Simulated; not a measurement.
# 1T-SiSe2 monolayer in a perpendicular field, part 2 of 2

What dipole does a perpendicular field induce in the 1T-SiSe2 monolayer, and does the gap follow? A positive field points along +c.

Plane-wave DFT, PBE-D3(BJ), built-in PAW.

So far. Step 2 (Relaxing the slab): The lattice constant a goes from 3.510 to 3.474 Å.

### Step 3. Atoms held, field 0

A sawtooth potential applies the field, turning back in the middle of the vacuum. With the dipole correction the typed value is the field outside the slab. The induced dipole is small, so the SCF threshold is tight.

The cell differs from the one that the last finished run ended in (c 34.608 → 20.875 Å).

File input.yaml:

```yaml
crystal:
  lattice:
    - [3.4736332848, 0.0, 0.0]
    - [-1.7368166424, 3.008254668, 0.0]
    - [0.0, 0.0, 20.8749215729]
  atoms:
    - { symbol: Se, position: [0.6666666667, 0.3333333333, 0.4311393443] }
    - { symbol: Si, position: [0.0, 0.0, 0.5] }
    - { symbol: Se, position: [0.3333333333, 0.6666666667, 0.5688606557] }
kpoints:
  mp_grid: { grid: [18, 18, 1] }
  band_path:
    path: [[0, 0, 0], [0.5, 0, 0], [0.33333333, 0.33333333, 0], [0, 0, 0]]
    npoints: 16
hamiltonian:
  xc: pbe
  dispersion: d3bj
scf:
  occupations: { method: fermi_dirac, width: 0.02585 }
  convergence: { dr2_threshold: 1.0e-10 }
efield:
  axis: 3
  dipole_correction: true
  ramp_position: 0.97
  ramp_width: 0.06
  amplitude: 0
output:
  dos: { projected: true, e_range: [-6, 5] }
  write_potential: true
  write_density: true
  volumetric_format: npy
  elf: true
```

On the command line:

```console
> dft run input.yaml --threads 2 --pin off --max-ram 3072MiB --backend cpu --events-out ev --progress --plain --runs-dir out
```

Numbers of over 12 decimals in the logs are rounded to 6 here.

Output:

```text
[...]
Crystal: 3 atoms, lattice volume = 218.134 Å³
Basis set: ecut = 420 eV, 4263 PW (Γ)
Bands: 22, of which v1, the nominal top of the filled ones, is band 18 counted from 1 (17 counted from 0)
Symmetry: 6 space group operations
k-points: 37 of 324 (time reversal used)
[...]
SCF iter   1: F=—  HF=-11575.778241 eV  |F-HF|=—  |Δ(HF+E_count)|=         —  Δρ=1.02e-3  dr2=4.30e-3  ethr=1.77e-3  p=-0.000 e·Å  D=-1.19e-14 V/Å  ΔV_dip=0.00 eV  dr2_dipole=1.01e-8  V_vac-E_F(+/−)=5.21/5.21 eV  ⟨swp⟩=9.6  Hψ=4844  notcnv=0
efield: sawtooth ramp at fractional position 0.9700 (set: `efield.ramp_position`, or a place that a band, a saddle search or an elastic batch's reference lends), width 0.0600; the density the first Hamiltonian is built on has a dipole p = -0.000 e·Å; the dipole correction subtracts the counter field D = -1.19e-14 V/Å, which shifts the + side's vacuum level by +0.00 eV against the − side's; the planar-averaged density in the ramp window peaks in size at 6.0e-6 e/Å³
[...]
SCF iter   2: F=—  HF=-11575.779254 eV  |F-HF|=—  |Δ(HF+E_count)|=   1.01e-3  Δρ=7.43e-4  dr2=3.50e-3  ethr=1.19e-5  p=0.000 e·Å  D=6.49e-5 V/Å  ΔV_dip=-0.00 eV  dr2_dipole=2.76e-7  V_vac-E_F(+/−)=5.35/5.35 eV  ⟨swp⟩=3.2  Hψ=1755  notcnv=0
[...]
SCF iter  10: F=-11575.779410 eV  HF=-11575.779410 eV  |F-HF|=1.82e-11  |Δ(HF+E_count)|=  1.69e-10  Δρ=8.61e-8  dr2=1.19e-11  ethr=1.00e-12  p=-0.000 e·Å  D=-2.49e-7 V/Å  ΔV_dip=0.00 eV  dr2_dipole=5.96e-13  V_vac-E_F(+/−)=5.32/5.32 eV  ⟨swp⟩=3.1  Hψ=2834  notcnv=0
SCF 1 converged in 10 iterations: F = -11575.779410 eV  dr2 = 1.19e-11
[...]
NSCF: frozen V_eff on 49 k-points
efield: sawtooth ramp at fractional position 0.9700 (kept from the solve that this one continues, or follows in the run), width 0.0600; the density the first Hamiltonian is built on has a dipole p = -0.000 e·Å; the dipole correction subtracts the counter field D = -2.49e-7 V/Å, which shifts the + side's vacuum level by +0.00 eV against the − side's; the planar-averaged density in the ramp window peaks in size at 2.9e-6 e/Å³
WARN: The output density's exchange-correlation potential varies sharply where the density is thin. Do not read a vacuum level from v_tot or v_xc, or from such a field of the output density. On a cell that repeats whose density bears no net charge and no dipole along the vacuum's axis use v_es (v_loc + v_h of the components); under efield.dipole_correction with no amplitude use v_es + v_field, which holds any externa [...]
SCF converged after 10 iterations
Free energy (F): -11575.779410 eV
[...]
Internal energy: -11575.779407 eV  (E = F + TS)
E sigma→0 (E₀):  -11575.779409 eV
Entropy (-TS):   -0.000003 eV (-0.001 meV/atom)
Fermi energy:    -1.297350 eV
Dipole field:    D = 0.000001 V/Å  (p = 0.000001 e·Å, saw-weighted, corrected)
Work function:   Φ+ = 5.3207 eV   Φ− = 5.3207 eV
Levels:          The Fermi level and band energies are counted from a zero that moves with the ramp; work functions are not
[...]
--- Band table (eV; the first three rows and the last of 37) ---
  k-point 0: bands = [... 14 lower, -2.0383, -2.0383, -1.8576, -1.8576, 0.8347, 2.0580, 2.8320, 2.8320]
  k-point 1: bands = [... 14 lower, -2.6077, -2.3318, -1.9694, -1.6644, 1.1265, 2.3198, 2.7376, 2.9101]
  k-point 2: bands = [... 14 lower, -3.0351, -2.7427, -2.5147, -1.5398, 1.4945, 2.3679, 3.1386, 3.2076]
  k-point 36: bands = [... 14 lower, -6.4059, -5.9910, -2.8661, -2.8661, 0.4567, 3.9268, 3.9268, 5.0061]
```

Wall time 13 s (2 threads of Arm Neoverse V2, shared host); peak memory 0.5 GiB.

This step gave:

```
dipole along the normal            : 8.97e-7 e·Å
gap along the path                 : 0.4463 eV
smallest direct gap along the path : 1.107 eV
ionisation energy, upper face      : 5.554 eV
electron affinity, upper face      : 5.108 eV
gap, the smaller of path and mesh  : 0.4463 eV
```

Running mean over a fixed 2.8 Å (it still follows the layers) of the planar mean; the ramp of the sawtooth is left out. Electron's electrostatic potential energy less the Fermi level against z:

z (Å), electron's electrostatic potential energy less the Fermi level (eV) and a bar from the least value:
```
      3.0       5.32 ##############################
      3.5       5.32 ##############################
      4.0       5.32 ##############################
      4.5       5.32 ##############################
      5.0       5.32 ##############################
      5.5       5.31 ##############################
      6.0       5.27 ##############################
      6.5       5.10 #############################
      7.0       4.36 ############################
      7.5       2.85 ########################
      8.0       1.10 ###################
      8.5      -0.86 ##############
      9.0      -3.29 ########
      9.5      -5.57 ###
     10.0      -6.44 
     10.5      -6.59 
     11.0      -6.33 #
     11.5      -5.11 ####
     12.0      -2.63 ##########
     12.5      -0.35 ################
     13.0       1.55 #####################
     13.5       3.26 #########################
     14.0       4.64 ############################
     14.5       5.17 ##############################
     15.0       5.29 ##############################
     15.5       5.31 ##############################
     16.0       5.32 ##############################
     16.5       5.32 ##############################
     17.0       5.32 ##############################
     17.5       5.32 ##############################
```

The density of states has structure finer than the step of the table below, so its rows give means over 0.2 eV, whole bins alone (the curve runs from -6 to 2.19 eV). Peaks (eV: height): -5.50: 3.07, -3.22: 3.45, -1.84: 3.08, -1.48: 7.43, -0.98: 5.90, 1.77: 2.96.

Density of states against energy, zero at the Fermi level of the run, which the smearing sets inside the gap; means over each step:

```csv
energy (eV),density of states (states/eV a cell)
-5.8,1.21
-5.6,1.87
-5.4,1.62
-5.2,0.869
-5.0,0.989
-4.8,0.991
-4.6,1.03
-4.4,1.24
-4.2,1.43
-4.0,1.38
-3.8,1.54
-3.6,1.68
-3.4,2.83
-3.2,2.72
-3.0,1.36
-2.8,1.08
-2.6,0.875
-2.4,0.816
-2.2,1.14
-2.0,2.10
-1.8,2.74
-1.6,2.63
-1.4,4.69
-1.2,2.15
-1.0,3.71
-0.8,1.71
-0.6,1.16
-0.4,1.26
-0.2,0.126
0.0,0
0.2,0.0794
0.4,0.432
0.6,0.461
0.8,0.498
1.0,0.549
1.2,0.618
1.4,0.682
1.6,0.911
1.8,1.63
2.0,1.06
```

Projected DOS per atom over height of the atomic layer and energy from the Fermi level. Layers: Se Si Se from below.

Ten even steps from '0' (0.02 states/eV) to '9' (1.70 states/eV), each cell a mean:
```
121
121
010
010
000
000
101
303
808
909
717
414
111
212
535
434
222
222
111
111
333
222
```
Columns: height of the atomic layer (Å) from 9 to 11.9; rows upwards: energy from the Fermi level (eV) from -5.96 to 2.14.

The electronic bands at the labelled points (eV, zero at the Fermi level of the run, which the smearing sets inside the gap):

```csv
point,band 15,band 16,band 17,band 18,band 19,band 20,band 21,band 22
Γ,-0.74,-0.74,-0.56,-0.56,2.13,3.36,4.13,4.13
halfway,-2.90,-2.42,-1.49,-0.43,1.69,4.25,5.13,5.30
M,-3.20,-3.18,-1.52,-0.89,0.21,3.97,4.52,5.21
halfway,-4.46,-3.56,-1.68,-1.40,1.48,4.80,5.15,5.59
K,-5.11,-4.69,-1.57,-1.57,1.75,5.22,5.22,6.30
halfway,-4.09,-2.22,-1.74,-1.02,2.48,4.27,5.33,5.44
Γ,-0.74,-0.74,-0.56,-0.56,2.13,3.36,4.13,4.13
```

The electronic bands as a text plot (rows in eV, shown from -8.2 to 4.1 only):

```
    3.9 |++++++++        ++++++                           +++++++
    3.4 |++                                                    ++
    2.8 |   ++++                                       ++++++
    2.3 |+++    +                               +++++++      ++++
    1.8 |        +++                ++++++++++++
    1.3 |           ++            ++
    0.8 |             +++       ++
    0.3 |                +++++++
   -0.2 | **********                                         ***
   -0.8 |****       ***********                 ****** **********
   -1.3 |  ****    ********************** ******      ***    **
   -1.8 |**********               *************    **************
   -2.3 |    ** ****                           *******    **
   -2.8 |        ********                        **      ***
   -3.3 |      *    ****************            *      ***
   -3.9 |       *               **  **       ***    ***
   -4.4 |        ***              **  **  ***  *******
   -4.9 |           **              ***********    *
   -5.4 |             ***           ****  *********
   -5.9 |                ***********
   -6.4 |***********                                  ***********
   -6.9 |           **                             ***
   -7.5 |             ***                       ***
   -8.0 |                ***                 ***
         Γ                   M           K                      Γ
```

Electrostatic potential energy in the ca plane at fractional y = 0.000, with atoms of Si within 0.2 Å of it. With pseudopotentials it is smooth inside the atoms' cores, unlike the true potential.

Values in eV, 5 rows by 16 columns, each cell a mean:
```
  4   4   4   4   4   4   3  -1 -22 -18   1   3   4   4   4   4
  4   4   4   4   4   4   2  -3  -5  -4  -2   3   4   4   4   4
  4   4   4   4   4   4   1  -7  -1  -2  -6   2   4   4   4   4
  4   4   4   4   4   4   2  -2 -10  -7  -1   3   4   4   4   4
  4   4   4   4   4   4   3  -1 -24 -20   1   3   4   4   4   4
```
Columns run along c (16.0 Å, from fractional 0.08 to 0.85 of the cell; values clipped at the 3rd and 97th percentile), rows up along a (3.5 Å). Atoms in or near the plane, at fractional coordinates: Si at (0.50, 0.00).

Valence density in the ca plane at fractional y = 0.000, with atoms of Si within 0.2 Å of it. It is the smooth field of the valence electrons, not physical close to the nuclei.

Ten even steps from '0' (0.00 e/Å³) to '9' (0.47 e/Å³), each cell a mean:
```
00000000000000000001257425742100000000000000
00000000000000000012467767753210000000000000
00000000000000000124677666776421000000000000
00000000000000000147986434689731000000000000
00000000000000000248986434699741000000000000
00000000000000000136776545677531000000000000
00000000000000000013567777765310000000000000
00000000000000000011357657753100000000000000
00000000000000000001256314642100000000000000
```
Columns run along c (16.0 Å, from fractional 0.08 to 0.85 of the cell), rows up along a (3.5 Å). Atoms in or near the plane, at fractional coordinates: Si at (0.50, 0.00).

ELF in the ca plane at fractional y = 0.000, with atoms of Si within 0.2 Å of it. It is the smooth field of the valence electrons, not physical close to the nuclei.

Ten even steps from '0' (0.00) to '9' (0.74), each cell a mean:
```
00000000000000000001256434652100000000000000
00000000000000000123579758974321000000000000
00000000000000013577888767888775210000000000
00000000000000125899987434789998520000000000
00000000000000136899987324789998521000000000
00000000000000024789988546889986410000000000
00000000000000001345689868986543100000000000
00000000000000000011368536863110000000000000
00000000000000000000255353542000000000000000
```
Columns run along c (16.0 Å, from fractional 0.08 to 0.85 of the cell), rows up along a (3.5 Å). Atoms in or near the plane, at fractional coordinates: Si at (0.50, 0.00).

The gap is 0.45 eV, with the valence edge 5.55 eV and the conduction edge 5.11 eV under the upper vacuum level.

### Step 4. Single point, field 0.1 V/Å

input.yaml: that of step 3 with these lines changed.

```diff
@@ -25,5 +25,4 @@
   ramp_width: 0.06
-  amplitude: 0
+  amplitude: 0.1
 output:
-  dos: { projected: true, e_range: [-6, 5] }
   write_potential: true
@@ -31,2 +30 @@
   volumetric_format: npy
-  elf: true
```

Output:

```text
[...]
Crystal: 3 atoms, lattice volume = 218.134 Å³
Basis set: ecut = 420 eV, 4263 PW (Γ)
Bands: 22, of which v1, the nominal top of the filled ones, is band 18 counted from 1 (17 counted from 0)
Symmetry: 6 space group operations
k-points: 37 of 324 (time reversal used)
[...]
--- Band table (eV; the first three rows and the last of 37) ---
  k-point 0: bands = [... 14 lower, -2.0391, -2.0391, -1.8578, -1.8578, 0.8336, 2.0573, 2.8315, 2.8315]
  k-point 1: bands = [... 14 lower, -2.6082, -2.3323, -1.9698, -1.6648, 1.1253, 2.3189, 2.7345, 2.9096]
  k-point 2: bands = [... 14 lower, -3.0356, -2.7432, -2.5151, -1.5402, 1.4935, 2.3644, 3.1381, 3.1950]
  k-point 36: bands = [... 14 lower, -6.4047, -5.9915, -2.8730, -2.8602, 0.4562, 3.9188, 3.9334, 5.0052]
[key lines of the parts left out:]
SCF converged after 11 iterations
Free energy (F): -11575.780884 eV
Fermi energy:    -1.297834 eV
Dipole field:    D = 0.024452 V/Å  (p = 0.029476 e·Å, saw-weighted, corrected)
```

Run time: 13 s. Hardware: 2 threads; peak memory 0.48 GiB.

The dipole is 0.0295 e·Å, and the gap 0.446 eV.

### Step 5. Atoms held, field -0.1 V/Å

input.yaml: that of step 4 with these lines changed.

```diff
@@ -25,3 +25,3 @@
   ramp_width: 0.06
-  amplitude: 0.1
+  amplitude: -0.1
 output:
```

Output:

```text
[...]
Crystal: 3 atoms, lattice volume = 218.134 Å³
Basis set: ecut = 420 eV, 4263 PW (Γ)
Bands: 22, of which v1, the nominal top of the filled ones, is band 18 counted from 1 (17 counted from 0)
Symmetry: 6 space group operations
k-points: 37 of 324 (time reversal used)
[...]
--- Band table (eV; the first three rows and the last of 37) ---
  k-point 0: bands = [... 14 lower, -2.0391, -2.0391, -1.8578, -1.8578, 0.8336, 2.0573, 2.8315, 2.8315]
  k-point 1: bands = [... 14 lower, -2.6082, -2.3323, -1.9698, -1.6648, 1.1253, 2.3189, 2.7345, 2.9096]
  k-point 2: bands = [... 14 lower, -3.0356, -2.7432, -2.5151, -1.5402, 1.4935, 2.3644, 3.1381, 3.1950]
  k-point 36: bands = [... 14 lower, -6.4047, -5.9915, -2.8730, -2.8602, 0.4562, 3.9188, 3.9334, 5.0052]
[key lines of the parts left out:]
SCF converged after 11 iterations
Free energy (F): -11575.780884 eV
Fermi energy:    -1.297834 eV
Dipole field:    D = -0.024452 V/Å  (p = -0.029476 e·Å, saw-weighted, corrected)
```

Run time: 13 s. Hardware: 2 threads; peak memory 0.48 GiB; 26 s of CPU time.

The dipole is -0.0295 e·Å, and the gap 0.446 eV.

### Step 6. Response, atoms held

This step: plane-wave DFT, PBE-D3(BJ), built-in PAW; response to a field along the normal, atoms held.

The dipoles give the slope, and the difference of two potentials shows where the field is screened.

Numbers from this step:

| Property | Result |
| --- | --- |
| equivalent conductor thickness p/(ε₀AE) | 5.104 Å |
| distance between the outer atoms | 2.875 Å |

Dipole of the cell against applied field:

```csv
applied field (V/Å),dipole of the cell (e·Å)
-0.1000,-0.0295
0.0000,9.0e-7
0.1000,0.0295
```

Local field over the applied field, running mean. From the potentials at -0.1 and 0.1 V/Å; running mean over 2.5 Å. The local field over applied field by z:

z (Å), local field over applied field and a bar:
```
     4.06      0.999 ##############################
     4.35      0.999 ##############################
     4.78      0.997 ##############################
     5.07      0.995 ##############################
     5.51      0.986 ##############################
     5.80      0.975 #############################
     6.09      0.955 #############################
     6.52      0.899 ###########################
     6.81      0.837 #########################
     7.10      0.756 ######################
     7.54      0.612 ##################
     7.83      0.508 ###############
     8.26      0.350 ##########
     8.55      0.252 ######
     8.84      0.173 ####
     9.28      0.103 ##
     9.57      0.081 #
     9.86      0.064 #
    10.29      0.047 
    10.58      0.047 
    11.02      0.064 #
    11.31      0.081 #
    11.60      0.103 ##
    12.03      0.173 ####
    12.32      0.252 ######
    12.61      0.350 ##########
    13.05      0.508 ###############
    13.34      0.612 ##################
    13.77      0.756 ######################
    14.06      0.837 #########################
    14.35      0.899 ###########################
    14.79      0.955 #############################
    15.08      0.975 #############################
    15.37      0.986 ##############################
    15.80      0.995 ##############################
    16.09      0.997 ##############################
    16.53      0.999 ##############################
    16.82      0.999 ##############################
```

Electrons, planar mean, per unit field. Induced electron density against z:

z (Å), induced electron density (e/Å³ per V/Å) and a bar from the least value:
```
     4.06    0.00000 ###############
     4.49    0.00001 ###############
     4.93    0.00002 ###############
     5.36    0.00004 ###############
     5.80    0.00012 ###############
     6.23    0.00029 ################
     6.67    0.00068 ##################
     7.10    0.00149 #####################
     7.54    0.00278 ###########################
     7.97    0.00358 ##############################
     8.41    0.00208 ########################
     8.84    0.00107 ###################
     9.28    0.00084 ##################
     9.71   -0.00075 ############
    10.15   -0.00153 #########
    10.73    0.00153 #####################
    11.16    0.00075 ##################
    11.60   -0.00084 ############
    12.03   -0.00107 ###########
    12.47   -0.00208 ######
    12.90   -0.00358 
    13.34   -0.00278 ###
    13.77   -0.00149 #########
    14.21   -0.00068 ############
    14.64   -0.00029 ##############
    15.08   -0.00012 ###############
    15.51   -0.00004 ###############
    15.95   -0.00002 ###############
    16.38   -0.00001 ###############
    16.82    0.00000 ###############
```

The smaller of the gaps on the path and on the k-mesh, counted as 0 under 0.03 eV. The gap stays at 0.446 eV for applied field from -0.1 to 0.1 V/Å.

By hand: between -0.1 and 0.1 V/Å the dipole changes by 0.05895 e·Å, a slope of 0.2948 e·Å²/V. A perfect conductor of thickness t has p = ε₀AEt, so t = 180.95 × 0.2948 / 10.450 = 5.10 Å (e/ε₀ = 180.95 V·Å, A in Å²).

The induced dipole is that of a conductor 5.10 Å thick.

### Step 7. Results

| Property | Result |
| --- | --- |
| gap without field | 0.446 eV |
| ionisation energy, upper face | 5.55 eV |
| electron affinity, upper face | 5.11 eV |
| equivalent conductor thickness, atoms held | 5.10 Å |

**Reading.** The induced dipole equals that of a perfect conductor 5.10 Å thick, while the outer atoms lie 2.87 Å apart; an out-of-plane ε follows only once a thickness t is chosen, by 1 − 1/ε = 5.10 Å / t. The gap stays within 0.01 eV of 0.45 eV over the fields run, up to 0.1 V/Å in size. Semilocal functionals give gaps that are too small, and excitons are not included. Spin-orbit coupling is left out.

[Logs are printed without paths, hosts, clocks, repeated set-up lines and the standing remarks that a program may print on its own settings, such as how far it seeks lower states.]

[Hosts, paths, dates, database ids (printed as entryN), source tags and the programs' standing remarks are cut or masked in the printed files.]

[Maps of the electrostatic potential energy from the program leave out the sawtooth potential of an applied field or a dipole correction, so their vacuum need not be flat; planar profiles and work functions include it.]

[The density of states shown here was stored with 400 of the rows of the run's finer table, so its peaks can read low, often by over a quarter, or be missed, and its means over a window can be off by a tenth or more.]
